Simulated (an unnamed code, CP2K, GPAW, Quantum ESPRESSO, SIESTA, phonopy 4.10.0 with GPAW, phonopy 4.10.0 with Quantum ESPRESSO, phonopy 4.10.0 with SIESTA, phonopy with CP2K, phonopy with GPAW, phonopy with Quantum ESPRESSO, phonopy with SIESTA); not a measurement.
# KSrBr3 (Pm-3m): zone-centre modes from displaced atoms

Is this structure of KSrBr3 (Pm-3m) stable at the zone centre, and do the programs agree?

Method: DFT PBEsol, scalar-relativistic, plane waves, PseudoDojo norm-conserving pseudopotentials (first level), in Quantum ESPRESSO 7.5.

This is a report of a sequence of runs, with most program output left out.

The structure was built from a prototype and need not be the compound's stable phase.

### 1. Starting point

Symmetry: Pm-3m, No. 221, cubic system. The conventional cell has a = 6.092 Å, b = 6.092 Å, c = 6.092 Å, α = 90.00°, β = 90.00°, γ = 90.00°. K has 12 Br at 4.31 Å nearest. Nearest to Sr lie 6 Br at 3.05 Å. Br has 2 Sr at 3.05 Å nearest. Farther neighbours and most contacts between anions are not listed.

### 2. A first look

A cheap run with smearing and empty bands tells whether the crystal has a gap, which sets the smearing width and the k meshes later on.

This step: DFT PBEsol, scalar-relativistic, plane waves, PAW; PAW set soft_1 (unnamed code).

input.yaml

```yaml
crystal:
  lattice:
    - [6.0916, 0.0, 0.0]
    - [0.0, 6.0916, 0.0]
    - [0.0, 0.0, 6.0916]
  atoms:
    - { symbol: K, position: [0.0, 0.0, 0.0] }
    - { symbol: Sr, position: [0.5, 0.5, 0.5] }
    - { symbol: Br, position: [0.5, 0.5, 0.0] }
    - { symbol: Br, position: [0.5, 0.0, 0.5] }
    - { symbol: Br, position: [0.0, 0.5, 0.5] }
kpoints:
  mp_grid: { grid: [4, 4, 4] }
hamiltonian:
  xc: pbesol
  pseudopotentials: { kind: paw, paw: { folder: soft_1 }, xc_functional: pbe }
scf:
  occupations: { method: gaussian, width: 0.1 }
output:
  forces: true
  stress: true
  eigenvalues: true
```

Started as:

```bash
dft run input.yaml --threads 4 --pin off --max-ram 9216MiB --backend cpu --events-out ev --progress --plain --runs-dir out
```

Wall time 1.8 s (4 threads of Intel Xeon at 2.70GHz, shared host); peak memory 0.53 GiB; 5.7 s of CPU time.

Worked out from the results:

* pressure: -1.584 GPa
* gap on the k-mesh: 3.601 eV
* volume per atom: 45.21 Å³

A gap of 3.6 eV opens on this mesh, so the crystal is taken as an insulator; the start stands at -1.6 GPa.

### 3. Relaxing the cell, Quantum ESPRESSO PBEsol

A level has its own equilibrium cell, which is sought here; levels that aren't relaxed below take the first one's cell. Plane waves with PseudoDojo NC potentials: the basis doesn't move with the atoms and converges with the cutoff.

This step: DFT PBEsol, scalar-relativistic, plane waves, PseudoDojo norm-conserving pseudopotentials (Quantum ESPRESSO 7.5).

relax.py

```python
import os
import numpy as np
from ase.io import read, write
from ase.calculators.espresso import Espresso, EspressoProfile
from ase.constraints import FixSymmetry
from ase.optimize import BFGS
from ase.filters import FrechetCellFilter

def calculator(label):
    return Espresso(profile=EspressoProfile(command='mpirun -n 4 pw.x -nk 4', pseudo_dir=os.path.abspath('pseudo')), directory=label,
                    pseudopotentials={'K': 'K.upf', 'Sr': 'Sr.upf', 'Br': 'Br.upf'}, kpts=(4, 4, 4),
                    input_data=dict(ecutwfc=77.0, ecutrho=308.0, occupations='smearing', smearing='gaussian', degauss=0.002, conv_thr=1e-10,
                                    mixing_beta=0.7, electron_maxstep=200, tprnfor=True, tstress=True, disk_io='none'))

atoms = read('POSCAR')
atoms.set_constraint(FixSymmetry(atoms, symprec=1e-3))
atoms.calc = calculator('relax')
opt = BFGS(FrechetCellFilter(atoms), trajectory='relax.traj')
if not opt.run(fmax=0.002, steps=80):
    raise RuntimeError('relaxation not converged')
print('cell', atoms.cell.cellpar().round(4), 'volume per atom', round(atoms.get_volume() / len(atoms), 4))
```

POSCAR

```
K  Sr Br
 1.0000000000000000
     6.0915999999999997    0.0000000000000000    0.0000000000000000
     0.0000000000000000    6.0915999999999997    0.0000000000000000
     0.0000000000000000    0.0000000000000000    6.0915999999999997
 K   Sr  Br 
   1   1   3
Direct
  0.0000000000000000  0.0000000000000000  0.0000000000000000
  0.5000000000000000  0.5000000000000000  0.5000000000000000
  0.5000000000000000  0.5000000000000000  0.0000000000000000
  0.5000000000000000  0.0000000000000000  0.5000000000000000
  0.0000000000000000  0.5000000000000000  0.5000000000000000
```

Started as:

```bash
python relax.py
```

Relaxation path:

| step | energy less that of the first step (eV) | volume (Å³) |
| --- | --- | --- |
| 1 | 0.0000 | 226.04 |
| 2 | -0.0085 | 225.17 |
| 3 | -0.1263 | 199.71 |
| 4 | -0.1288 | 203.08 |
| 5 | -0.1289 | 202.65 |

```csv
"conventional cell, symmetrised",before,after,change
a (Å),6.092,5.874,-3.6 %
b (Å),6.092,5.874,-3.6 %
c (Å),6.092,5.874,-3.6 %
volume (Å³/atom),45.21,40.53,-10.4 %
```

The relaxed structure:

```
CELL_PARAMETERS angstrom
5.87374 0.00000 0.00000
0.00000 5.87374 0.00000
0.00000 0.00000 5.87374
ATOMIC_POSITIONS crystal
K 0.00000 0.00000 0.00000
Sr 0.50000 0.50000 0.50000
Br 0.50000 0.50000 0.00000
Br 0.50000 0.00000 0.50000
Br 0.00000 0.50000 0.50000
```

Worked out from the results:

```yaml
volume_per_atom: 40.53 Å³
```

The cutoff is raised for this step, since the stress converges more slowly than the forces and a low one would shrink the cell.

### 4. Displaced cells, Quantum ESPRESSO PBEsol (own cell)

At the zone centre all cells move alike, so single atoms of the unit cell are moved, by 0.01 Å along the few directions that symmetry leaves unlike.

forces.py

```python
import os
import numpy as np
from ase.io import read, write
from ase.calculators.espresso import Espresso, EspressoProfile
from glob import glob

def calculator(label):
    return Espresso(profile=EspressoProfile(command='mpirun -n 4 pw.x -nk 4', pseudo_dir=os.path.abspath('pseudo')), directory=label,
                    pseudopotentials={'K': 'K.upf', 'Sr': 'Sr.upf', 'Br': 'Br.upf'}, kpts=(4, 4, 4),
                    input_data=dict(ecutwfc=66.0, ecutrho=264.0, occupations='smearing', smearing='gaussian', degauss=0.002, conv_thr=1e-10,
                                    mixing_beta=0.7, electron_maxstep=200, tprnfor=True, tstress=False, disk_io='none'))

forces = []
for name in sorted(glob('POSCAR-*')):
    atoms = read(name, format='vasp')
    atoms.calc = calculator(name.replace('POSCAR', 'disp'))
    forces.append(atoms.get_forces())
    print(name, 'energy', round(atoms.get_potential_energy(), 6), 'eV  largest force', round(float(abs(forces[-1]).max()), 5), 'eV/A', flush=True)
np.save('forces.npy', np.array(forces))
```

POSCAR

```
K  Sr Br
 1.0000000000000000
     5.8737411999999978    0.0000000000000000    0.0000000000000000
     0.0000000000000000    5.8737411999999978    0.0000000000000000
     0.0000000000000000    0.0000000000000000    5.8737411999999978
 K   Sr  Br 
   1   1   3
Direct
  0.0000000000000000  0.0000000000000000  0.0000000000000000
  0.5000000000000000  0.5000000000000000  0.5000000000000000
  0.5000000000000000  0.5000000000000000  0.0000000000000000
  0.5000000000000000  0.0000000000000000  0.5000000000000000
  0.0000000000000000  0.5000000000000000  0.5000000000000000
```

displace.py

```python
import phonopy
from phonopy.interface.calculator import read_crystal_structure, write_supercells_with_displacements

cell, info = read_crystal_structure('POSCAR', interface_mode='vasp')
ph = phonopy.Phonopy(cell, supercell_matrix=[1, 1, 1], primitive_matrix='P')
ph.generate_displacements(distance=0.01)
write_supercells_with_displacements('vasp', ph.supercell, ph.supercells_with_displacements)
ph.save('phonopy_disp.yaml')
print(len(ph.supercells_with_displacements), 'displaced supercells of', len(ph.supercell), 'atoms')
```

Started as:

```bash
python displace.py
python forces.py
```

The largest force components lie between 0.0030 and 0.047 eV/Å; forces this small want a tight SCF.

### 5. Force constants by phonopy, Quantum ESPRESSO PBEsol (own cell)

Forces over shifts give the constants, symmetry fills in the rest, and the drift of the forces is removed so that the acoustic modes vanish at Γ.

phonons.py

```python
import numpy as np
import phonopy

ph = phonopy.load('phonopy_disp.yaml', produce_fc=False, is_nac=False)
f = np.load('forces.npy')
ph.forces = f - f.mean(axis=1, keepdims=True)
ph.produce_force_constants()
ph.symmetrize_force_constants()
ph.run_qpoints([[0, 0, 0]])
print('THz', np.round(ph.qpoints.frequencies[0], 3))
ph.set_irreps([0, 0, 0], degeneracy_tolerance=0.05)
ph.show_irreps()
```

Started as:

```bash
python phonons.py
```

Worked out from the results:

```yaml
highest_optical_zone_centre_mode_no_lo_to_term: 180.3 cm⁻¹
lowest_optical_zone_centre_mode: -55.59 cm⁻¹
```

No LO-TO term; unit eigenvectors of the mass-weighted matrix. Modes at Γ, with each element's share of the kinetic energy (negative means imaginary):

```
mode  frequency (cm⁻¹)  symmetry  K %  Sr %  Br %
   1             -55.6       T1u   77     0    22
   2             -55.6       T1u   77     0    22
   3             -55.6       T1u   77     0    22
   4             -20.9       T2u    0     0   100
   5             -20.9       T2u    0     0   100
   6             -20.9       T2u    0     0   100
   7               0.0       T1u   11    24    65
   8               0.0       T1u   11    24    65
   9               0.0       T1u   11    24    65
  10              53.0       T1u   12    34    54
  11              53.0       T1u   12    34    54
  12              53.0       T1u   12    34    54
  13             180.3       T1u    0    42    58
  14             180.3       T1u    0    42    58
  15             180.3       T1u    0    42    58
```

Displacements in mode 3 (-55.6 cm⁻¹), the largest set to 1:
```
K1  -0.04  1.00  0.06
Sr2  0.00  0.03  0.00
Br3  0.01 -0.27  0.00
Br4  0.01  0.01 -0.02
Br5  0.00 -0.27 -0.02
```

Displacements in mode 15 (180.3 cm⁻¹), the largest set to 1:
```
K1   0.00 -0.01  0.01
Sr2  0.00 -0.81  0.58
Br3  0.00 -0.05 -0.71
Br4  0.00  1.00  0.04
Br5  0.00 -0.05  0.04
```

The lowest optical mode at Γ is imaginary, 56i cm⁻¹.

### 6. Displaced cells, SIESTA PBEsol SZP

Strictly confined atomic orbitals (SZP) keep the basis small; forces then carry an error of the basis and a ripple from the real-space grid.

This step: DFT PBEsol, numerical atomic orbitals (SZP), PseudoDojo norm-conserving pseudopotentials converted to PSML (SIESTA 5.4.2).

forces.py

```python
import os
import numpy as np
from ase.io import read, write
from ase.units import Rydberg
from ase.calculators.siesta import Siesta
from ase.calculators.siesta.parameters import Species
from glob import glob

def calculator(label):
    return Siesta(label='siesta', directory=label, command='mpirun -n 4 siesta < PREFIX.fdf > PREFIX.out', xc='PBEsol', basis_set='SZP',
                  energy_shift=0.002 * Rydberg, mesh_cutoff=800 * Rydberg, spin='non-polarized', pseudo_path=os.path.abspath('pseudo'), symlink_pseudos=True,
                  species=[Species(symbol=e, basis_set='SZP', pseudopotential=e + '.psml') for e in ['K', 'Sr', 'Br']],
                  fdf_arguments={'kgrid.MonkhorstPack': ['4 0 0 0.0', '0 4 0 0.0', '0 0 4 0.0'], 'SCF.DM.Tolerance': 1e-6, 'MaxSCFIterations': 200, 'SCF.MustConverge': True,
                                 'ElectronicTemperature': '0.01 eV', 'SCF.Mixer.Weight': 0.2, 'SCF.Mixer.History': 8, 'Diag.ParallelOverK': True,
                                 'Grid.CellSampling': ['0.5 0.5 0.0', '0.5 0.0 0.5', '0.0 0.5 0.5']})

forces = []
for name in sorted(glob('POSCAR-*')):
    atoms = read(name, format='vasp')
    atoms.calc = calculator(name.replace('POSCAR', 'disp'))
    forces.append(atoms.get_forces())
    print(name, 'energy', round(atoms.get_potential_energy(), 6), 'eV  largest force', round(float(abs(forces[-1]).max()), 5), 'eV/A', flush=True)
np.save('forces.npy', np.array(forces))
```

POSCAR is that of step 4.

displace.py is that of step 4.

Started as:

```bash
python displace.py
python forces.py
```

Worked out from the results:

| Item | Value |
| --- | --- |
| net force left over, by displaced cell | 0, 1.60e-4, 2.00e-5 eV/Å |

The largest force components lie between 0.0029 and 0.085 eV/Å; forces this small want a tight SCF.

### 7. Force constants by phonopy, SIESTA PBEsol SZP

phonons.py is that of step 5.

Started as:

```bash
python phonons.py
```

Worked out from the results:

```
highest optical zone-centre mode (no LO-TO term) : 238.4 cm⁻¹
lowest optical zone-centre mode                  : -57.98 cm⁻¹
```

No LO-TO term; unit eigenvectors of the mass-weighted matrix. Modes at Γ, with each element's share of the kinetic energy (negative means imaginary):

```
mode  frequency (cm⁻¹)  symmetry  K %  Sr %  Br %
   1             -58.0       T1u   59     4    38
   2             -58.0       T1u   59     4    38
   3             -58.0       T1u   59     4    38
   4             -40.6       T2u    0     0   100
   5             -40.6       T2u    0     0   100
   6             -40.6       T2u    0     0   100
   7               0.0       T1u   11    24    65
   8               0.0       T1u   11    24    65
   9               0.0       T1u   11    24    65
  10              41.8       T1u   31    30    39
  11              41.8       T1u   31    30    39
  12              41.8       T1u   31    30    39
  13             238.4       T1u    0    42    58
  14             238.4       T1u    0    42    58
  15             238.4       T1u    0    42    58
```

Displacements in mode 3 (-58.0 cm⁻¹), the largest set to 1:
```
K1  -0.01 -0.63  1.00
Sr2  0.00 -0.10  0.17
Br3  0.00  0.25  0.11
Br4  0.00 -0.07 -0.39
Br5  0.00  0.25 -0.39
```

Displacements in mode 13 (238.4 cm⁻¹), the largest set to 1:
```
K1   0.00  0.00  0.00
Sr2  0.00 -0.82  0.67
Br3  0.00 -0.05 -0.82
Br4  0.00  1.00  0.04
Br5  0.00 -0.05  0.04
```

The highest optical mode goes from 180 cm⁻¹ in the first level to 238 cm⁻¹ in the same cell.

### 8. Side by side: Quantum ESPRESSO PBEsol PseudoDojo 66 (own cell) and SIESTA PBEsol SZP

Both runs label their modes, so like is set beside like.

Worked out from the results:

```yaml
root_mean_square_difference: 31.2 cm⁻¹
largest_difference: 58.1 cm⁻¹
```

Optical modes, paired by symmetry label. Frequencies side by side, by row:

| q (reciprocal lattice) | mode | Quantum ESPRESSO PBEsol PseudoDojo 66 (own cell) (cm⁻¹) | SIESTA PBEsol SZP (cm⁻¹) |
| --- | --- | --- | --- |
| 0 0 0 | 1 | -55.59 | -57.98 |
| 0 0 0 | 2 | -55.59 | -57.98 |
| 0 0 0 | 3 | -55.59 | -57.98 |
| 0 0 0 | 4 | -20.91 | -40.57 |
| 0 0 0 | 5 | -20.91 | -40.57 |
| 0 0 0 | 6 | -20.91 | -40.57 |
| 0 0 0 | 10 | 52.97 | 41.75 |
| 0 0 0 | 11 | 52.97 | 41.75 |
| 0 0 0 | 12 | 52.97 | 41.75 |
| 0 0 0 | 13 | 180.3 | 238.4 |
| 0 0 0 | 14 | 180.3 | 238.4 |
| 0 0 0 | 15 | 180.3 | 238.4 |

The largest difference on the solved modes is 58.1 cm⁻¹, 32 % of the first level's highest frequency, on a mode that goes from 180 to 238 cm⁻¹.

### 9. Forces on displaced atoms, GPAW LDA dzp

Atomic orbitals (dzp) on a grid make a smaller and less complete basis than plane waves.

This step: DFT LDA, scalar-relativistic, numerical atomic orbitals (dzp), GPAW PAW setups (GPAW 26.7.0).

forces.py

```python
import os
import numpy as np
from ase.io import read, write
from gpaw import GPAW, FermiDirac
from glob import glob
from ase.parallel import parprint, world

def calculator(label):
    return GPAW(mode='lcao', basis='dzp', h=0.14, xc='LDA', kpts={'size': (4, 4, 4), 'gamma': True},
                occupations=FermiDirac(0.01), convergence={'density': 1e-7}, maxiter=200, txt=label + '.txt')

forces = []
for name in sorted(glob('POSCAR-*')):
    atoms = read(name, format='vasp')
    atoms.calc = calculator(name.replace('POSCAR', 'disp'))
    forces.append(atoms.get_forces())
    parprint(name, 'energy', round(atoms.get_potential_energy(), 6), 'eV  largest force', round(float(abs(forces[-1]).max()), 5), 'eV/A', flush=True)
if world.rank == 0:
    np.save('forces.npy', np.array(forces))
```

POSCAR is that of step 6.

displace.py is that of step 6.

Started as:

```bash
python displace.py
mpirun -n 4 gpaw python forces.py
```

Worked out from the results:

```yaml
net_force_left_over_by_displaced_cell: 0.00631, 0.00602, 0.00221 eV/Å
```

The largest force components lie between 0.0028 and 0.050 eV/Å; forces this small want a tight SCF. The forces don't sum to zero: up to 0.0063 eV/Å is left over, a ripple of the grid that the frequencies inherit.

### 10. Force constants by phonopy, GPAW LDA dzp

phonons.py is that of step 7.

Started as:

```bash
python phonons.py
```

Numbers from this step:

| Item | Value |
| --- | --- |
| highest optical zone-centre mode (no LO-TO term) | 184.3 cm⁻¹ |
| lowest optical zone-centre mode | -29.78 cm⁻¹ |

No LO-TO term; unit eigenvectors of the mass-weighted matrix. Modes at Γ, with each element's share of the kinetic energy (negative means imaginary):

```
mode  frequency (cm⁻¹)  symmetry  K %  Sr %  Br %
   1             -29.8       T1u   71     1    28
   2             -29.8       T1u   71     1    28
   3             -29.8       T1u   71     1    28
   4               0.0       T1u   11    24    65
   5               0.0       T1u   11    24    65
   6               0.0       T1u   11    24    65
   7               7.1       T2u    0     0   100
   8               7.1       T2u    0     0   100
   9               7.1       T2u    0     0   100
  10              45.6       T1u   18    37    45
  11              45.6       T1u   18    37    45
  12              45.6       T1u   18    37    45
  13             184.3       T1u    0    39    61
  14             184.3       T1u    0    39    61
  15             184.3       T1u    0    39    61
```

The highest optical mode goes from 180 cm⁻¹ in the first level to 184 cm⁻¹ in the same cell, which was relaxed with PBEsol and not with LDA.

### 11. Side by side: Quantum ESPRESSO PBEsol PseudoDojo 66 (own cell) and GPAW LDA dzp

Worked out from the results:

- root-mean-square difference: 19.51 cm⁻¹
- largest difference: 28.03 cm⁻¹

Optical modes, paired by symmetry label. Frequencies side by side, by row:

```csv
q (reciprocal lattice),mode,Quantum ESPRESSO PBEsol PseudoDojo 66 (own cell) (cm⁻¹),GPAW LDA dzp (cm⁻¹)
0 0 0,1,-55.59,-29.78
0 0 0,2,-55.59,-29.78
0 0 0,3,-55.59,-29.78
0 0 0,4,-20.91,7.12
0 0 0,5,-20.91,7.12
0 0 0,6,-20.91,7.12
0 0 0,10,52.97,45.57
0 0 0,11,52.97,45.57
0 0 0,12,52.97,45.57
0 0 0,13,180.3,184.3
0 0 0,14,180.3,184.3
0 0 0,15,180.3,184.3
```

The largest difference on the solved modes is 28.0 cm⁻¹, 16 % of the first level's highest frequency, on a mode that goes from 21i to 7 cm⁻¹.

[end of part 1 of 2]

[Host names and launcher messages were left out of these logs when they were recorded.]

[Logs are printed without paths, hosts, clocks, repeated set-up lines and the standing remarks that a program may print on its own settings, such as how far it seeks lower states.]

[Hosts, paths, dates, database ids (printed as entryN), source tags and the programs' standing remarks are cut or masked in the printed files.]
